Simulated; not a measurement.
## Moving the knobs of a GW run on BiTeBr (2H monolayer (Janus))

Aim: change settings of a G0W0 run on BiTeBr (2H monolayer (Janus)) and see what moves.

Main program and level: unnamed code; G0W0 on PBE, plane waves, PAW.

## Step 1: The structure

The cell holds 3 atoms: 1 Bi, 1 Te and 1 Br. Its edges and angles: a = 4.228 Å, b = 4.228 Å, c = 30.900 Å, α = 90.0°, β = 90.0°, γ = 120.0°. Vacuum lies along c.

The structure was relaxed with PBE. The runs that relaxed it are not among those shown. Spin-orbit coupling is left out unless a step names it. The default PAW set here is soft_2. Its files were made with PBE. The Coulomb interaction is cut off across the vacuum.

## Step 2: The base run: 6×6×1 mesh, 295 empty bands, screening to 42 eV

Now the one-shot GW correction: screening in the RPA, then the self-energy of the levels asked for.

The input, input.yaml:

```yaml
crystal:
  lattice:
    - [4.2283714997, 0.0, 0.0]
    - [-2.1141857498, 3.6618771354, 0.0]
    - [0.0, 0.0, 30.9]
  atoms:
    - { symbol: Bi, position: [0.3333333333, 0.6666666667, 0.5025204869] }
    - { symbol: Te, position: [0.6666666667, 0.3333333333, 0.5623106309] }
    - { symbol: Br, position: [0.6666666667, 0.3333333333, 0.4376893691] }
  periodic: [true, true, false]
kpoints:
  mp_grid: { grid: [6, 6, 1] }
hamiltonian:
  xc: pbe
scf:
  occupations: { method: fixed }
gw:
  n_empty_bands: 295
  ecut_chi: 42.0
  qp_bands: [v2, c2]
  qp_kpoints: band_edges
  screening: { model: contour_deformation }
```

Launch:

```sh
$ dft run input.yaml --threads 8 --pin off --max-ram 13824MiB --backend cpu --events-out ev --progress --plain --runs-dir out
```

Numbers of over 12 decimals in the logs are rounded to 6 here.

Log:

```text
Engine: dft, aarch64-unknown-linux-gnu
Pseudopotentials: kind: paw
Pseudopotential: Bi, paw, valence charge 15, recommended cutoff 420 eV (normal), Bi.paw
Pseudopotential: Te, paw, valence charge 16, recommended cutoff 420 eV (normal), Te.paw
Pseudopotential: Br, paw, valence charge 7, recommended cutoff 420 eV (normal), Br.paw
Functional definition: PBE
  parameter kappa = 0.804
  parameter beta = 0.066725
  exchange = pbe_x(kappa = kappa, mu = beta*pi^2/3)
  correlation = pbe_c(beta = beta)
Crystal: 3 atoms, lattice volume = 478.449 Å³
Basis set: ecut = 420 eV, 9301 PW (Γ)
Bands: 23, of which v1, the nominal top of the filled ones, is band 19 counted from 1 (18 counted from 0)
Symmetry: 6 space group operations
Space group: P3m1 (ITA 156), of the structure as read, at distance tolerance 7.8e-5 Å
k-points: 7 of 36 (time reversal used)
Non-local potential: Bi, projectors of the file, l = 0: 2, l = 1: 2, l = 2: 2, l = 3: 2
Non-local potential: Te, projectors of the file, l = 0: 2, l = 1: 2, l = 2: 2, l = 3: 2
Non-local potential: Br, projectors of the file, l = 0: 2, l = 1: 2, l = 2: 2
PAW form: soft (Blöchl's): semilocal exchange-correlation on the pseudo side does not see the compensation charge
PAW one-centre angular grid: Bi, 590 points (default); XC on 64 Gauss nodes
PAW one-centre angular grid: Te, 590 points (default); XC on 64 Gauss nodes
PAW one-centre angular grid: Br, 110 points (default); XC on 64 Gauss nodes
Initial density: superposition of atomic densities (neutral atoms: chi_scale 0, normalization atom), corrected by the library's trained network
Initial wavefunctions: pseudopotential atomic-orbital guess
Functional: x = pbe(κ = 0.804, μ = 0.219515), c = pbe(β = 0.066725)
SCF iter   1: F=—  HF=-22160.836568 eV  |F-HF|=—  |Δ(HF+E_count)|=         —  Δρ=1.26e-3  dr2=1.02e-1  ethr=1.77e-3  ⟨swp⟩=7.6  Hψ=800  notcnv=0  defer=11
preconditioner: auto → Resta (q_TF=auto, 1.789 Å⁻¹)  ε∞=1.7  [insulator: Δε(μ)=1.874 eV  Ē_g=8.446 eV  n_scr=46 (ndim 8)  ℏωp=7.2 eV  f_vac=0.751  ε∞_Penn≈1.7  vacuum switching on, ρ_ref=5.2e-3 e/Å³]
SCF iter   2: F=—  HF=-22160.888749 eV  |F-HF|=—  |Δ(HF+E_count)|=   5.22e-2  Δρ=3.28e-3  dr2=7.41e-1  ethr=2.67e-4  ⟨swp⟩=5.1  Hψ=487  notcnv=0  defer=11  recentre
SCF iter   3: F=—  HF=-22160.829048 eV  |F-HF|=—  |Δ(HF+E_count)|=   5.97e-2  Δρ=5.55e-4  dr2=5.22e-3  ethr=2.67e-4  ⟨swp⟩=4.0  Hψ=230  notcnv=0  defer=12
SCF iter   4: F=—  HF=-22160.830924 eV  |F-HF|=—  |Δ(HF+E_count)|=   1.88e-3  Δρ=2.81e-4  dr2=1.09e-3  ethr=1.37e-5  ⟨swp⟩=3.1  Hψ=331  notcnv=0  defer=13
SCF iter   5: F=—  HF=-22160.831191 eV  |F-HF|=—  |Δ(HF+E_count)|=   2.66e-4  Δρ=1.47e-4  dr2=1.33e-4  ethr=2.87e-6  ⟨swp⟩=2.1  Hψ=212  notcnv=0  defer=13
[...]
SCF 1 converged in 9 iterations: F = -22160.831266 eV  dr2 = 1.17e-8
[...]
NSCF: frozen V_eff on 7 k-points
G₀W₀ screening: q 1/7
[... further progress lines ...]
SCF converged after 9 iterations
Free energy (F): -22160.831266 eV
Harris-Foulkes:  -22160.831266 eV  (|F-HF|=4.87e-9)
Internal energy: -22160.831266 eV  (E = F + TS)
E sigma→0 (E₀):  -22160.831266 eV
Fermi energy:    -6.248097 eV
--- Per-component energies (eV) ---
  E_band       = -905.974618
  E_kinetic    = 613.022352
  E_local      = -53806.926181  (includes V_loc(G=0)·N_el)
  E_nonlocal   = 321.407752
  E_hartree    = 26497.215258
  E_xc         = -539.231889
  E_vxc        = -350.509489  (∫ρ·V_xc dr)
  E_paw        = -17571.658336  (= ΣΔE_a)
  E_vpaw       = -677.390703  (= ΣTr[D̂ρ^β])
  E_aug_tail   = -0.000631  (compensation charges beyond the density's cutoff)
  E_ewald      = 22325.340409
  E_smearing   = -0.000000  (= −TS)
  E_closure    = 0.000000  (closes the sum)
  Σ components = -22160.831266   (vs F -22160.831266, Δ=0.00e0)
--- Band table (eV; the first three rows and the last of 7) ---
  k-point 0: bands = [... 15 lower, -7.3931, -6.9204, -6.2481, -6.2481, -4.0038, -3.7696, -3.7696, -1.1008]
  k-point 1: bands = [... 15 lower, -7.6352, -7.0850, -6.5113, -6.4437, -4.1675, -3.4180, -3.1018, -0.8061]
  k-point 2: bands = [... 15 lower, -8.0806, -7.2168, -6.8372, -6.8097, -4.2414, -3.0931, -3.0383, -0.3309]
  k-point 6: bands = [... 15 lower, -9.0842, -7.9282, -6.8787, -6.7134, -4.3892, -2.4793, -2.4639, 1.0648]
--- G₀W₀: contour deformation, 6 samples at zero and on the imaginary axis and 2 off it, 36 q-points, 295 empty bands' worth ---
  eigenvalues of the whole cell's RPA ε∞ on this k-mesh (on a slab, of 1 + 4πα/V) = 1.1842, 3.0037, 3.0037; static W/v taken at q = 0 is 0.531092
  bands read: the sum over 314 bands ends inside a degenerate multiplet in 1 slot, whose members it reads at an even weight; the widest, k=0: bands 314 to 315 (counted from 1) at 1/2 each
  gw.qp_kpoints: band_edges: 7 of 7 stored k-points solved, in 1 pass; an edge of the gap read off the rows below is read off those points alone
    ik  band        ε_KS         Σx   Σc(E_QP)       V_xc       Z   E_QP_lin       E_QP  E_QP is
     0    18     -6.2481   -16.0899     1.4283   -14.3971  0.7268    -6.5146    -6.5126  root
     0    19     -6.2481   -16.0899     1.4283   -14.3971  0.7268    -6.5146    -6.5126  root
     0    20     -4.0038    -9.5098    -2.7579   -12.9176  0.7563    -3.3415    -3.3540  root
     0    21     -3.7696    -9.8763    -2.8421   -13.4114  0.7384    -3.0601    -3.0767  root
     1    18     -6.5113   -16.4366     1.6936   -14.4326  0.7184    -6.8249    -6.8217  root
     1    19     -6.4437   -16.2265     1.4694   -14.4774  0.7220    -6.7259    -6.7233  root
     1    20     -4.1675    -9.3686    -2.6709   -12.6367  0.7479    -3.5597    -3.5705  root
     1    21     -3.4180   -10.1637    -2.9585   -13.8483  0.7288    -2.6702    -2.6918  root
[...]
6    18     -6.8787   -16.8791     1.9688   -14.5526  0.7053    -7.2415    -7.2364  root
     6    19     -6.7134   -17.3522     2.3107   -14.6422  0.6999    -7.1193    -7.1127  root
     6    20     -4.3892    -9.0938    -2.5621   -12.2113  0.7414    -3.8248    -3.8339  root
     6    21     -2.4793    -9.9892    -3.1970   -13.9203  0.7130    -1.7153    -1.7451  root
```

The job ended after 61 s (8 threads of Arm Neoverse V2, shared host; peak memory 5.7 GiB; 7.7 min of CPU time).

This step gave:

```yaml
bands_summed: 314
plane_waves_in_the_screening_matrix: 285
q_points_in_the_mesh: 36
g0w0_gap_on_the_mesh: 2.679 eV
k_of_the_valence_top: 0, 0, 0
k_of_the_conduction_bottom: 0.3333, 0.3333, 0
starting_gap_on_the_mesh: 1.859 eV
z_at_the_valence_top: 0.7268
z_at_the_conduction_bottom: 0.7414
least_direct_g0w0_gap_on_the_computed_points: 3.153 eV
```

The gap on the mesh goes from 1.86 eV to 2.68 eV, a correction of +0.82 eV. Between the two edge states, bare exchange in place of the xc potential would open the gap by 4.81 eV, and correlation takes back 3.99 eV.

## Step 3: Variant: frequency model

Changes to input.yaml since step 2:

```diff
@@ -21,2 +21,2 @@
   qp_kpoints: band_edges
-  screening: { model: contour_deformation }
+  screening: { model: godby_needs }
```

Log:

```text
[...]
Crystal: 3 atoms, lattice volume = 478.449 Å³
Basis set: ecut = 420 eV, 9301 PW (Γ)
Bands: 23, of which v1, the nominal top of the filled ones, is band 19 counted from 1 (18 counted from 0)
Symmetry: 6 space group operations
[...]
k-points: 7 of 36 (time reversal used)
[...]
SCF iter   1: F=—  HF=-22160.836568 eV  |F-HF|=—  |Δ(HF+E_count)|=         —  Δρ=1.26e-3  dr2=1.02e-1  ethr=1.77e-3  ⟨swp⟩=7.6  Hψ=800  notcnv=0  defer=11
[...]
SCF iter   9: F=-22160.831266 eV  HF=-22160.831266 eV  |F-HF|=4.87e-9  |Δ(HF+E_count)|=   1.90e-8  Δρ=1.01e-6  dr2=1.17e-8  ethr=2.63e-10  ⟨swp⟩=20.0  Hψ=965  notcnv=0
SCF 1 converged in 9 iterations: F = -22160.831266 eV  dr2 = 1.17e-8
[...]
NSCF: frozen V_eff on 7 k-points
G₀W₀ screening: q 1/7
[... further progress lines ...]
SCF converged after 9 iterations
Free energy (F): -22160.831266 eV
[...]
Internal energy: -22160.831266 eV  (E = F + TS)
E sigma→0 (E₀):  -22160.831266 eV
Fermi energy:    -6.248097 eV
[...]
--- Band table (eV; the first three rows and the last of 7) ---
  k-point 0: bands = [... 15 lower, -7.3931, -6.9204, -6.2481, -6.2481, -4.0038, -3.7696, -3.7696, -1.1008]
  k-point 1: bands = [... 15 lower, -7.6352, -7.0850, -6.5113, -6.4437, -4.1675, -3.4180, -3.1018, -0.8061]
  k-point 2: bands = [... 15 lower, -8.0806, -7.2168, -6.8372, -6.8097, -4.2414, -3.0931, -3.0383, -0.3309]
  k-point 6: bands = [... 15 lower, -9.0842, -7.9282, -6.8787, -6.7134, -4.3892, -2.4793, -2.4639, 1.0648]
--- G₀W₀: ω_p = 25.3879 eV, 36 q-points, 295 empty bands' worth ---
[...]
GN-PPA: 1506196/3163473 pairs with Re ω̃² < 0 across q-mesh
[...]
0    18     -6.2481   -16.0899     1.4009   -14.3971  0.7800    -6.5407    -6.5400  root
     0    19     -6.2481   -16.0899     1.4009   -14.3971  0.7800    -6.5407    -6.5400  root
     0    20     -4.0038    -9.5098    -2.7306   -12.9176  0.7995    -3.3227    -3.3267  root
     0    21     -3.7696    -9.8763    -2.7847   -13.4114  0.7914    -3.0143    -3.0193  root
     1    18     -6.5113   -16.4366     1.6580   -14.4326  0.7762    -6.8584    -6.8573  root
     1    19     -6.4437   -16.2265     1.4474   -14.4774  0.7791    -6.7461    -6.7453  root
     1    20     -4.1675    -9.3686    -2.6421   -12.6367  0.7954    -3.5382    -3.5416  root
     1    21     -3.4180   -10.1637    -2.8687   -13.8483  0.7884    -2.5958    -2.6021  root
[...]
6    18     -6.8787   -16.8791     1.9277   -14.5526  0.7719    -7.2793    -7.2776  root
     6    19     -6.7134   -17.3522     2.2631   -14.6422  0.7687    -7.1626    -7.1603  root
     6    20     -4.3892    -9.0938    -2.5341   -12.2113  0.7907    -3.8029    -3.8059  root
     6    21     -2.4793    -9.9892    -3.0628   -13.9203  0.7864    -1.6030    -1.6110  root
```

It took 65 s on 8 threads; peak memory 5.6 GiB.

The G0W0 gap on the mesh is 2.734 eV.

Against the base:

| setting | base | variant |
| --- | --- | --- |
| frequency model | contour deformation | plasmon pole |

| quantity | variant | base |
| --- | --- | --- |
| starting gap on the mesh | 1.859 | 1.859 |
| G0W0 gap on the mesh | 2.734 | 2.679 |
| least direct G0W0 gap on the computed points | 3.204 | 3.153 |
| Z at the valence top | 0.780 | 0.727 |
| Z at the conduction bottom | 0.791 | 0.741 |

## Step 4: Results

| Property | Result |
| --- | --- |
| base | 2.68 eV, 61 s |
| frequency model | 2.73 eV, 65 s |

What this shows: Frequency model: the gap moves by +0.06 eV. All runs here use a coarse mesh and modest cutoffs; they test settings and are not final values. Where an edge is built on 6p states of lead, bismuth or thallium, scalar-relativistic gaps usually stand too wide, by a few tenths to over one eV. The mesh in the plane is coarse for a sheet; gap and any exciton binding can still move on denser ones. The many-body steps are scalar-relativistic: spin-orbit coupling is not in them.

[Paths, hosts, dates, memory and timing lines, banners, echoed tables and standing remarks are left out of the program output.]

[Logs are printed without paths, hosts, clocks, repeated set-up lines and the standing remarks that a program may print on its own settings, such as how far it seeks lower states.]

[Runs of the session that timed out or met a known fault of the program may be left out.]

[Cells called generated may have been cut or substituted from an entry of the Crystallography Open Database or the Materials Project.]

[Hosts, paths, dates, database ids (printed as entryN), source tags and the programs' standing remarks are cut or masked in the printed files.]
